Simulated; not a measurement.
Records of electronic-structure calculations.

Lattice dynamics of NaMgBr3 (model cell, started as cubic perovskite with Mg in the octahedra). Symmetry: Pm-3m, No. 221, cubic system. Conventional cell: a = 5.313 Å, b = 5.313 Å, c = 5.313 Å, α = 90.00°, β = 90.00°, γ = 90.00°. Nearest to Na lie 12 Br at 3.76 Å. Nearest to Mg lie 6 Br at 2.66 Å. Br has 2 Mg at 2.66 Å and 4 Na at 3.76 Å nearest. Farther neighbours and most contacts between anions are not listed. The calculation used DFT PBE, scalar-relativistic, plane waves, PAW, with cutoff 420 eV, 4×4×4 k-mesh, 2×2×2 q-mesh, fixed occupations in one of its runs. The space group after relaxation (within 0.01 Å) is Pm-3m, the volume per atom is 30.0 Å³ and the gap on the k-mesh is 2.75 eV. The highest optical mode at the zone centre (no LO-TO term) is 203 cm⁻¹ and the top of the zone-centre spectrum with the field is 272 cm⁻¹. The lowest optical zone-centre mode is -78.9 cm⁻¹ and the mean high-frequency dielectric constant is 3.15. The largest Born charge (third of the trace) is 2.44 e. The lowest mode on the q mesh (acoustic modes at Γ apart) is -78.9 cm⁻¹. The highest frequency on the path or at a solved wavevector is 272 cm⁻¹ and for “imaginary modes on the 2×2×2 q mesh” the answer is yes. It took 4 runs, 72 s in all on 4 threads of Arm Neoverse V2, shared host (the runs of this entry). Modes are clearly imaginary (beyond 10i cm⁻¹) at 4 of the 4 irreducible wavevectors, most at Γ (78.9i cm⁻¹), so this structure is not a minimum of the energy. Without the field, the optical modes at Γ span -79 to 203 cm⁻¹ (negative means imaginary). The structure was built from a prototype and need not be the compound's stable phase. The program's warnings: vibrations at or below zero. The starting cell was built on a prototype and not taken from a measurement, so the phase need not exist. With the macroscopic field of the longitudinal modes the top of the zone-centre spectrum lies at 272 cm⁻¹, against 203 cm⁻¹ without it. With the field response the log warns that the k mesh is coarse for the force constants too, so the frequencies may not be converged. These are harmonic frequencies at zero temperature: anharmonic shifts, linewidths and thermal expansion are left out.

```xyz
5
Lattice="5.3131 0.0000 0.0000 0.0000 5.3131 0.0000 0.0000 0.0000 5.3131" Properties=species:S:1:pos:R:3 pbc="T T T"
Na    0.0000    0.0000    0.0000
Mg    2.6566    2.6566    2.6566
Br    2.6566    2.6566    0.0000
Br    2.6566    0.0000    2.6566
Br    0.0000    2.6566    2.6566
```

[Logs are printed without paths, hosts, clocks, repeated set-up lines and the standing remarks that a program may print on its own settings, such as how far it seeks lower states.]

[Hosts, paths, dates, database ids (printed as entryN), source tags and the programs' standing remarks are cut or masked in the printed files.]
